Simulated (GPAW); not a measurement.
# 2H-ScCl2 monolayer: dipole along the normal against field, fitted and tested on a withheld row

System: 2H-ScCl2 monolayer, 2 Cl and 1 Sc in the cell. Cell as run: a = 3.515, b = 3.515, c = 21.212 Å, angles 90.0, 90.0, 120.0°, 3 atoms. From the study “Screening of a field by 2H-ScCl2 monolayer”.

Method: GPAW, PAW setups; layer in a repeated cell with vacuum, relaxation of atoms and in-plane cell; induced dipole against applied field (GPAW 26.7.0). Settings shared by all rows: cutoff 400 eV. The cell holds an odd number of electrons, so without spin polarisation it must come out metallic and without a moment, whatever its true state. The layer's cell and atoms come from the relaxation; spin-orbit coupling and temperature are left out.

Results; the value marked ? is withheld:

```csv
field (V/Å),dipole along the normal (e·Å)
-0.2,-0.0525
-0.1,-0.0262
-0.05,-0.0131
0,0.0004
0.05,0.0131
0.1,0.0262
0.2,?
0.3,0.0787
```

Q: Choose a law, fit it, and give the withheld dipole along the normal (field = 0.2 V/Å).

**Law.** In a weak field the induced dipole is proportional to the field, so the points should lie on a straight line whose intercept is the permanent dipole. In symbols, p = c0 + c1 F, with dipole along the normal in e·Å.

**Fit.** Least squares on 7 rows: the means are 0.0142857 for F and 0.0038 for the value; the sums about the means are Sxx = 0.153571 and Sxy = 0.04028. So c1 = Sxy/Sxx = 0.262288 and c0 = 0.0038 − c1 × 0.0142857 = 5.3023e-5.

```csv
field (V/Å),computed,fit,computed − fit
-0.2,-0.0525,-0.05240,-0.00010
-0.1,-0.0262,-0.02618,-0.00002
-0.05,-0.0131,-0.01306,-0.00004
0,0.0004,0.00005,0.00035
0.05,0.0131,0.01317,-0.00007
0.1,0.0262,0.02628,-0.00008
0.3,0.0787,0.07874,-0.00004
```

The slope, 0.262 e Å²/V, is the response of the cell; times 14.40 eV Å it is a polarisability volume α of 3.78 Å³. Over the cell's area of 10.7 Å², 4πα/A = 4.44 Å, which in a slab model is d (1 − 1/ε).

**Prediction.** At field = 0.2 V/Å the law predicts 0.05251 e·Å. The computed value is 0.0525 e·Å, within one unit of its last digit of the prediction. The row lies between fitted rows, so this is an interpolation. The miss is of the size of the rounding of the printed values.

Wall times in the study that this comes from, which may hold more runs than are used here (GPAW, whole script, PBE, ScCl2, 3 atoms, k-mesh 9×9, cutoff 400 eV): 8 runs, 14 to 61 s each, on 1 thread of Intel Xeon Platinum 8559C (Emerald Rapids), shared host.

[Logs are printed without paths, hosts, clocks, repeated set-up lines and the standing remarks that a program may print on its own settings, such as how far it seeks lower states.]

[Hosts, paths, dates, database ids (printed as entryN), source tags and the programs' standing remarks are cut or masked in the printed files.]
